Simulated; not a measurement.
**What other settings do to the phonons of Li2TaNbO4 (built on the sites of a database entry of LiNbO2)**

Aim: a phonon run on Li2TaNbO4 (built on the sites of a database entry of LiNbO2) at the usual settings, then tests of other inputs against it.

Calculated with an electronic-structure code; DFT LDA, scalar-relativistic, plane waves, PAW.

The structure was built from a prototype and need not be the compound's stable phase.

**1. Set-up**

The structure is hexagonal, space group P-6m2 (No. 187). Conventional cell: a = 2.866 Å, b = 2.866 Å, c = 10.248 Å, α = 90.00°, β = 90.00°, γ = 120.00°. Nearest to Li lie 6 O at 2.07 Å. Nearest to Nb lie 6 O at 2.11 Å. Nearest to Ta lie 6 O at 2.11 Å. O has 3 Li at 2.07 Å and 3 Ta at 2.11 Å nearest. O has 3 Li at 2.07 Å and 3 Nb at 2.11 Å nearest. Farther neighbours and most contacts between anions are not listed.

Coordinates:

```cif
data_structure
_symmetry_space_group_name_H-M 'P-6m2'
_symmetry_Int_Tables_number 187
_cell_length_a 2.8660
_cell_length_b 2.8660
_cell_length_c 10.2483
_cell_angle_alpha 90.000
_cell_angle_beta 90.000
_cell_angle_gamma 120.000
_cell_volume 72.90
loop_
_atom_site_label
_atom_site_type_symbol
_atom_site_symmetry_multiplicity
_atom_site_Wyckoff_symbol
_atom_site_fract_x
_atom_site_fract_y
_atom_site_fract_z
_atom_site_occupancy
Li1 Li 2 g 0.00000 0.00000 0.74955 1
Nb1 Nb 1 d 0.33333 0.66667 0.50000 1
Ta1 Ta 1 e 0.66667 0.33333 0.00000 1
O1 O 2 h 0.33333 0.66667 0.87157 1
O2 O 2 i 0.66667 0.33333 0.37238 1
```

**2. Modes at Γ**

The cell comes from relaxations at this level that are not shown. The zone centre comes first: it holds the modes that light can see, as far as symmetry allows. The response to a homogeneous field gives the Born charges and the dielectric tensor.

File input.yaml:

```yaml
crystal:
  lattice:
    - [2.8660296729, 2.8063e-06, 0.0]
    - [-1.4330172668, 2.4820531016, 0.0]
    - [0.0, 0.0, 10.2482946898]
  atoms:
    - { symbol: Li, position: [0.0, 0.0, -0.0004504352] }
    - { symbol: Li, position: [0.0, 0.0, 0.5004504352] }
    - { symbol: Nb, position: [0.3333333333, 0.6666666667, 0.75] }
    - { symbol: Ta, position: [0.6666666667, 0.3333333333, 0.25] }
    - { symbol: O, position: [0.3333333333, 0.6666666667, 0.1215667146] }
    - { symbol: O, position: [0.6666666667, 0.3333333333, 0.6223846146] }
    - { symbol: O, position: [0.3333333333, 0.6666666667, 0.3784332854] }
    - { symbol: O, position: [0.6666666667, 0.3333333333, 0.8776153854] }
kpoints:
  mp_grid: { grid: [9, 9, 4] }
hamiltonian:
  xc: lda
scf:
  occupations: { method: fixed }
output:
  eigenvalues: true
phonons:
  method: dfpt
  dielectric: true
  rigid_motions: translations
```

Run with:

```
dft run input.yaml --threads 8 --pin off --max-ram 14336MiB --backend cpu --events-out ev --progress --plain --runs-dir out
```

Numbers of over 12 decimals in the logs are rounded to 6 here.

The program printed:

```text
Engine: dft, aarch64-unknown-linux-gnu
Pseudopotentials: kind: paw
Pseudopotential: Li, paw, valence charge 3, recommended cutoff 420 eV (normal), Li.paw
Pseudopotential: Nb, paw, valence charge 13, recommended cutoff 420 eV (normal), Nb.paw
Pseudopotential: Ta, paw, valence charge 13, recommended cutoff 420 eV (normal), Ta.paw
Pseudopotential: O, paw, valence charge 6, recommended cutoff 420 eV (normal), O.paw
Functional definition: SPW92
  exchange = slater_x
  correlation = pw_c
Crystal: 8 atoms, lattice volume = 72.903 Å³
Basis set: ecut = 420 eV, 1439 PW (Γ), exchange–correlation on 40×40×144 points (8 copies of the dense FFT grid, shifted against one another)
Bands: 36, of which v1, the nominal top of the filled ones, is band 28 counted from 1 (27 counted from 0)
Symmetry: 12 space group operations
k-points: 95 of 324 (irreducible under 2 space group operations, time reversal used)
Non-local potential: Li, projectors of the file, l = 0: 3, l = 1: 2, l = 2: 1
Non-local potential: Nb, projectors of the file, l = 0: 3, l = 1: 2, l = 2: 2, l = 3: 1
Non-local potential: Ta, projectors of the file, l = 0: 3, l = 1: 2, l = 2: 2, l = 3: 1
Non-local potential: O, projectors of the file, l = 0: 2, l = 1: 2, l = 2: 1
PAW form: soft (Blöchl's): semilocal exchange-correlation on the pseudo side does not see the compensation charge
PAW frozen core: Nb, regenerated for the run's functional, and the local potential with it (the file was generated under x = pbe(κ = 0.804, μ = 0.219515), c = pbe(β = 0.066725))
PAW frozen core: Ta, regenerated for the run's functional, and the local potential with it (the file was generated under x = pbe(κ = 0.804, μ = 0.219515), c = pbe(β = 0.066725))
PAW frozen core: O, regenerated for the run's functional, and the local potential with it (the file was generated under x = pbe(κ = 0.804, μ = 0.219515), c = pbe(β = 0.066725))
PAW one-centre angular grid: Li, 110 points (default); XC on 64 Gauss nodes
PAW one-centre angular grid: Nb, 590 points (default); XC on 64 Gauss nodes
PAW one-centre angular grid: Ta, 590 points (default); XC on 64 Gauss nodes
PAW one-centre angular grid: O, 110 points (default); XC on 64 Gauss nodes
Initial density: superposition of atomic densities (neutral atoms: chi_scale 0, normalization atom), corrected by the library's trained network
Initial wavefunctions: pseudopotential atomic-orbital guess
Functional: x = slater, c = lda
SCF iter   1: F=—  HF=-16759.879453 eV  |F-HF|=—  |Δ(HF+E_count)|=         —  Δρ=2.39e-2  dr2=3.75e-1  ethr=1.77e-3  ⟨swp⟩=5.0  Hψ=13266  notcnv=0  defer=565
preconditioner: auto → Resta (q_TF=auto, 2.611 Å⁻¹)  ε∞=5.7  [insulator: Δε(μ)=1.399 eV  Ē_g=12.054 eV  n_scr=26 (ndim 8)  ℏωp=26.1 eV  f_vac=0.000  ε∞_Penn≈5.7]
SCF iter   2: F=—  HF=-16759.790053 eV  |F-HF|=—  |Δ(HF+E_count)|=   8.94e-2  Δρ=8.05e-3  dr2=2.64e-2  ethr=6.70e-4  ⟨swp⟩=2.3  Hψ=5588  notcnv=0  defer=552
SCF iter   3: F=—  HF=-16759.783219 eV  |F-HF|=—  |Δ(HF+E_count)|=   6.83e-3  Δρ=3.58e-3  dr2=6.76e-3  ethr=4.71e-5  ⟨swp⟩=2.0  Hψ=4909  notcnv=0  defer=570
SCF iter   4: F=—  HF=-16759.781447 eV  |F-HF|=—  |Δ(HF+E_count)|=   1.77e-3  Δρ=1.25e-3  dr2=1.01e-3  ethr=1.21e-5  ⟨swp⟩=2.8  Hψ=5611  notcnv=0  defer=562
SCF iter   5: F=—  HF=-16759.781184 eV  |F-HF|=—  |Δ(HF+E_count)|=   2.63e-4  Δρ=4.15e-4  dr2=1.60e-4  ethr=1.80e-6  ⟨swp⟩=2.0  Hψ=4912  notcnv=0  defer=539
SCF iter   6: F=—  HF=-16759.781144 eV  |F-HF|=—  |Δ(HF+E_count)|=   3.91e-5  Δρ=8.29e-5  dr2=1.81e-5  ethr=2.86e-7  ⟨swp⟩=2.0  Hψ=4374  notcnv=0  defer=183
SCF iter   7: F=—  HF=-16759.781140 eV  |F-HF|=—  |Δ(HF+E_count)|=   4.65e-6  Δρ=2.48e-5  dr2=1.26e-6  ethr=3.22e-8  ⟨swp⟩=2.0  Hψ=4311  notcnv=0  defer=169
SCF iter   8: F=—  HF=-16759.781144 eV  |F-HF|=—  |Δ(HF+E_count)|=   4.61e-6  Δρ=6.91e-6  dr2=5.12e-8  ethr=2.25e-9  ⟨swp⟩=2.0  Hψ=5826  notcnv=0  defer=169
SCF iter   9: F=—  HF=-16759.781144 eV  |F-HF|=—  |Δ(HF+E_count)|=   1.13e-8  Δρ=1.11e-6  dr2=9.94e-10  ethr=9.14e-11  ⟨swp⟩=2.0  Hψ=5681  notcnv=0  defer=169
SCF iter  10: F=-16759.781144 eV  HF=-16759.781144 eV  |F-HF|=7.28e-12  |Δ(HF+E_count)|=  1.09e-11  Δρ=2.20e-7  dr2=3.00e-11  ethr=1.00e-12  ⟨swp⟩=12.4  Hψ=18983  notcnv=0
SCF 1 converged in 10 iterations: F = -16759.781144 eV  dr2 = 3.00e-11
  greatest PAW one-centre occupation: 1.000 electrons in one spin orbital (limit 2), on the Li atom at site 1 (counted from 0), in its partial waves of l = 0
NSCF: frozen V_eff on 4 k-points
DFPT response loops at Γ: preconditioner auto → Resta (q_TF=auto, 2.611 Å⁻¹)  ε∞=6.2 (no band partly filled); β = 1.00, the filter's whole step (`scf.mixing.beta` (0.50) is not read by the response loops at its default; to damp them type it under 1.00, their step now; it binds the ground state too); Broyden in place of MSR1
── the response to a field inside a basis, on 10×10×4 k-points: an SCF that follows is theirs, and a resumed run solves both again ──
Bands: 29, of which v1, the nominal top of the filled ones, is band 28 counted from 1 (27 counted from 0)
k-points: 60 of 400 (irreducible under 4 space group operations, time reversal used)
Initial density: handed on by an earlier stage of this run
Initial wavefunctions: pseudopotential atomic-orbital guess (no wavefunctions were taken with the density)
Eigensolver: Dense (60 Hₖ)
SCF iter   1: F=—  HF=-16759.739777 eV  |F-HF|=—  |Δ(HF+E_count)|=         —  Δρ=5.75e-4  dr2=5.25e-5  ethr=1.00e-1
preconditioner: auto → Resta (q_TF=auto, 2.611 Å⁻¹)  ε∞=6.7  [insulator: Δε(μ)=1.700 eV  Ē_g=10.943 eV  n_scr=26 (ndim 8)  ℏωp=26.1 eV  f_vac=0.000  ε∞_Penn≈6.7]
SCF iter   2: F=—  HF=-16759.739760 eV  |F-HF|=—  |Δ(HF+E_count)|=   1.65e-5  Δρ=2.47e-4  dr2=1.71e-5  ethr=9.38e-8
SCF iter   3: F=—  HF=-16759.739757 eV  |F-HF|=—  |Δ(HF+E_count)|=   3.36e-6  Δρ=1.18e-4  dr2=2.58e-6  ethr=3.05e-8
SCF iter   4: F=-16759.739756 eV  HF=-16759.739756 eV  |F-HF|=5.83e-8  |Δ(HF+E_count)|=   6.97e-7  Δρ=1.11e-5  dr2=9.33e-8  ethr=4.61e-9
SCF 1 converged in 4 iterations: F = -16759.739756 eV  dr2 = 9.33e-8
DFPT response loops at Γ: preconditioner auto → Resta (q_TF=auto, 2.611 Å⁻¹)  ε∞=5.9 (no band partly filled); β = 1.00, the filter's whole step (`scf.mixing.beta` (0.50) is not read by the response loops at its default; to damp them type it under 1.00, their step now; it binds the ground state too); Broyden in place of MSR1
WARN: field response: ε∞ stands inside a basis, on 10×10×4 points; the force constants stand on the 9×9×4 k-mesh, whose period is 11.98 times the interband length at k = (0.0000, 0.0000, 0.0000), direct gap 1.551 eV, under 14: take them and everything formed from them as unconverged, and compare with a denser kpoints.mp_grid
SCF converged after 10 iterations
Free energy (F): -16759.781144 eV
Harris-Foulkes:  -16759.781144 eV  (|F-HF|=7.28e-12)
Internal energy: -16759.781144 eV  (E = F + TS)
E sigma→0 (E₀):  -16759.781144 eV
Fermi energy:    14.348014 eV
--- Per-component energies (eV) ---
  E_band       = -336.351656
  E_kinetic    = 1517.810786
  E_local      = -2990.334760  (includes V_loc(G=0)·N_el)
  E_nonlocal   = 277.118189
  E_hartree    = 1042.697262
  E_xc         = -709.132449
  E_vxc        = -825.949612  (∫ρ·V_xc dr)
  E_paw        = -11740.688869  (= ΣΔE_a)
  E_vpaw       = -400.401361  (= ΣTr[D̂ρ^β])
  E_aug_tail   = 0.010521  (compensation charges beyond the density's cutoff)
  E_ewald      = -4158.334107
  E_core_change = 1.072283  (= ΣΔE_core)
  E_smearing   = -0.000000  (= −TS)
  E_closure    = 0.000000  (closes the sum)
  Σ components = -16759.781144   (vs F -16759.781144, Δ=0.00e0)
--- Band table (eV; the first three rows and the last of 95) ---
  k-point 0: bands = [... 24 lower, 9.6775, 10.3922, 13.7796, 14.3480, 15.8993, 15.8993, 16.4439, 16.4439, ... 4 higher]
  k-point 1: bands = [... 24 lower, 9.6659, 10.1515, 13.8742, 14.3097, 15.9018, 15.9018, 16.4413, 16.4413, ... 4 higher]
  k-point 2: bands = [... 24 lower, 9.6490, 9.6490, 13.9897, 14.2474, 15.9045, 15.9045, 16.4388, 16.4388, ... 4 higher]
  k-point 94: bands = [... 24 lower, 9.7312, 9.7976, 12.7724, 13.0653, 16.5957, 17.1709, 17.7740, 18.3367, ... 4 higher]
--- Phonons (Γ-DFPT): 10 representative perturbations + reference, on 95 of 324 k-points (Σ response iterations 35) ---
  k mesh reduced under 2 symmetry operations, with k and −k counted as one. Each operation leaves every solved perturbation unchanged. A smaller set is not considered because the run solves the response to a homogeneous field
  ASR residual: 1.177e-4 → 0.000e0 eV/Å²; symmetrization residual: 1.963e-4 eV/Å²
  ASR residual per site (eV/Å²): 7.42e-5 7.42e-5 5.61e-5 3.61e-5 1.08e-5 1.18e-4 1.08e-5 1.18e-4
  Γ frequencies (cm⁻¹): 0.00 0.00 0.00 65.25 65.25 129.90 225.03 225.03 232.12 232.12 424.58 431.20 431.20 436.86 436.86 437.38 437.38 469.62 469.62 503.91 619.39 645.36 691.30 710.47
  ε∞ (high-frequency dielectric tensor):
       10.250143    -0.000000     0.000000
       -0.000000    10.250143     0.000000
        0.000000     0.000000     3.859819
  ε⁰ (static dielectric tensor: ions relaxed, cell fixed):
       17.008563    -0.000000     0.000000
       -0.000000    17.008563    -0.000000
        0.000000    -0.000000     8.790146
  ε⁰ − ε∞ (ionic part):
        6.758420    -0.000000     0.000000
       -0.000000     6.758420    -0.000000
        0.000000    -0.000000     4.930327
  softest optical mode at Γ: 65.25 cm⁻¹; the repairs (sum rule, projections) moved no ω² at Γ by more than (13.69 cm⁻¹)²
  Born effective charges Z* (e; rows j = field, columns β = displacement):
    site 0:
         1.11219   -0.00000    0.00000
        -0.00000    1.11219    0.00000
         0.00000    0.00000    1.70650
    site 1:
         1.11219   -0.00000    0.00000
        -0.00000    1.11219    0.00000
         0.00000    0.00000    1.70650
    site 2:
         2.49779   -0.00000    0.00000
        -0.00000    2.49779    0.00000
         0.00000    0.00000    1.41840
    site 3:
         2.76621   -0.00000    0.00000
        -0.00000    2.76621    0.00000
         0.00000    0.00000    1.50513
    site 4:
        -1.93670    0.00000   -0.00000
         0.00000   -1.93670    0.00000
        -0.00000   -0.00000   -1.60941
    site 5:
        -1.80750    0.00000   -0.00000
         0.00000   -1.80750   -0.00000
        -0.00000   -0.00000   -1.55885
    site 6:
        -1.93670    0.00000   -0.00000
         0.00000   -1.93670   -0.00000
        -0.00000   -0.00000   -1.60941
    site 7:
        -1.80750    0.00000   -0.00000
         0.00000   -1.80750    0.00000
        -0.00000   -0.00000   -1.55885
  Z* charge neutrality: 5.005e-3 e pre-enforcement
  solved inside a basis spanned on kpoints, on 10×10×4 k-points, its susceptibility summed on 16×16×4: ε∞ is read to err by 4.7e-2, Z* by 1.6e-2 e (field_mesh: kpoints solves on kpoints); Z* is corrected for what the basis lacks
  optical modes at Γ without the LO–TO term, one row a degenerate level:
      ω (cm⁻¹)  modes    IR ((D/Å)²/amu)
         65.25      2             0.0000
        129.90      1             0.0001
        225.03      2             0.0000
        232.12      2            11.4225
        424.58      1            26.6661
        431.20      2             0.0000
        436.86      2            29.4725
[...]
optical modes at Γ + LO–TO along q̂ = [1.0000, 0.0000, 0.0000]:
      ω (cm⁻¹)  modes    IR ((D/Å)²/amu)
[...]
optical modes at Γ + LO–TO along q̂ = [0.0000, 1.0000, 0.0000]:
      ω (cm⁻¹)  modes    IR ((D/Å)²/amu)
[...]
optical modes at Γ + LO–TO along q̂ = [0.0000, 0.0000, 1.0000]:
      ω (cm⁻¹)  modes    IR ((D/Å)²/amu)
[...]
225.03      2             0.0000
        232.12      2            11.4225
        431.20      2             0.0000
        436.86      2            29.4725
        437.38      2             0.0000
        469.62      2            21.0823
        503.91      1             0.0000
        546.92      1             5.8558
        645.36      1             0.0000
        691.30      1             0.0000
        702.67      1             5.7911
        733.69      1            22.9816
```

The job ended after 65 s (8 threads of Arm Neoverse V2, shared host; peak memory 1.3 GiB).

Reading the cycles: dr2 is the Hartree energy of the density residual (eV), the measure of convergence; HF is the Harris–Foulkes estimate of the energy, which meets the free energy F at convergence.

Numbers from this step:

| Property | Result |
| --- | --- |
| gap on the k-mesh | 1.551 eV |
| volume per atom | 9.113 Å³ |
| sum-rule residual before enforcement | 1.18e-4 eV/Å² |
| miss of the charge sum rule | 0.005005 e |
| estimated error of the dielectric tensor | 0.04678 |
| estimated error of the Born charges | 0.01597 e |
| point group | -6m2 |
| highest optical mode at the zone centre (no LO-TO term) | 710.5 cm⁻¹ |
| lowest optical zone-centre mode | 65.25 cm⁻¹ |
| mean high-frequency dielectric constant | 8.12 |
| largest Born charge (third of the trace) | 2.346 e |
| mean static dielectric constant | 14.27 |
| top of the zone-centre spectrum with the field | 733.7 cm⁻¹ |

Without the LO-TO term. Patterns of degenerate modes are one choice out of their space. Modes at Γ, with each element's share of the kinetic energy:

| mode | frequency (cm⁻¹) | symmetry | Li % | Nb % | Ta % | O % |
| --- | --- | --- | --- | --- | --- | --- |
| 1 | 0.0 | acoustic | 4 | 26 | 51 | 18 |
| 2 | 0.0 | acoustic | 4 | 26 | 51 | 18 |
| 3 | 0.0 | acoustic | 4 | 26 | 51 | 18 |
| 4 | 65.2 | E' | 0 | 47 | 33 | 19 |
| 5 | 65.2 | E' | 0 | 47 | 33 | 19 |
| 6 | 129.9 | A2'' | 0 | 48 | 34 | 18 |
| 7 | 225.0 | E'' | 98 | 0 | 0 | 2 |
| 8 | 225.0 | E'' | 98 | 0 | 0 | 2 |
| 9 | 232.1 | E' | 94 | 3 | 2 | 0 |
| 10 | 232.1 | E' | 94 | 3 | 2 | 0 |
| 11 | 424.6 | A2'' | 92 | 1 | 0 | 7 |
| 12 | 431.2 | E'' | 2 | 0 | 0 | 98 |
| 13 | 431.2 | E'' | 2 | 0 | 0 | 98 |
| 14 | 436.9 | E' | 1 | 0 | 13 | 86 |
| 15 | 436.9 | E' | 1 | 0 | 13 | 86 |
| 16 | 437.4 | E'' | 0 | 0 | 0 | 100 |
| 17 | 437.4 | E'' | 0 | 0 | 0 | 100 |
| 18 | 469.6 | E' | 0 | 23 | 0 | 77 |
| 19 | 469.6 | E' | 0 | 23 | 0 | 77 |
| 20 | 503.9 | A1' | 67 | 0 | 0 | 33 |
| 21 | 619.4 | A2'' | 4 | 10 | 11 | 76 |
| 22 | 645.4 | A1' | 0 | 0 | 0 | 100 |
| 23 | 691.3 | A1' | 33 | 0 | 0 | 67 |
| 24 | 710.5 | A2'' | 0 | 15 | 3 | 81 |

Displacements in mode 5 (65.2 cm⁻¹), the largest set to 1:
```
Li1 -0.01  0.23  0.00
Li2 -0.01  0.23  0.00
Nb3 -0.03  1.00  0.00
Ta4  0.02 -0.60  0.00
O5   0.02 -0.53  0.00
O6  -0.03  0.94  0.00
O7   0.02 -0.53  0.00
O8  -0.03  0.94  0.00
```

Displacements in mode 21 (619.4 cm⁻¹), the largest set to 1:
```
Li1  0.00  0.00  0.39
Li2  0.00  0.00  0.39
Nb3  0.00  0.00 -0.25
Ta4  0.00  0.00 -0.19
O5   0.00  0.00  1.00
O6   0.00  0.00  0.60
O7   0.00  0.00  1.00
O8   0.00  0.00  0.60
```

Before it was imposed, the acoustic sum rule was missed by 1.2e-4 eV/Å² and the charge sum rule by 0.0050 e. Small misses are needed for a sound result but don't prove that mesh and cutoff are converged. The lowest optical mode is real, 65.2 cm⁻¹.

The log warns of the k mesh: “the force constants stand on the 9×9×4 k-mesh, whose period is 11.98 times the interband length at k = (0.0000, 0.0000, 0.0000), direct gap 1.551 eV, under 14: take them and everything formed from them as unconverged”.

(Continued in part 2 of 2.)

[Logs are printed without paths, hosts, clocks, repeated set-up lines and the standing remarks that a program may print on its own settings, such as how far it seeks lower states.]

[Hosts, paths, dates, database ids (printed as entryN), source tags and the programs' standing remarks are cut or masked in the printed files.]
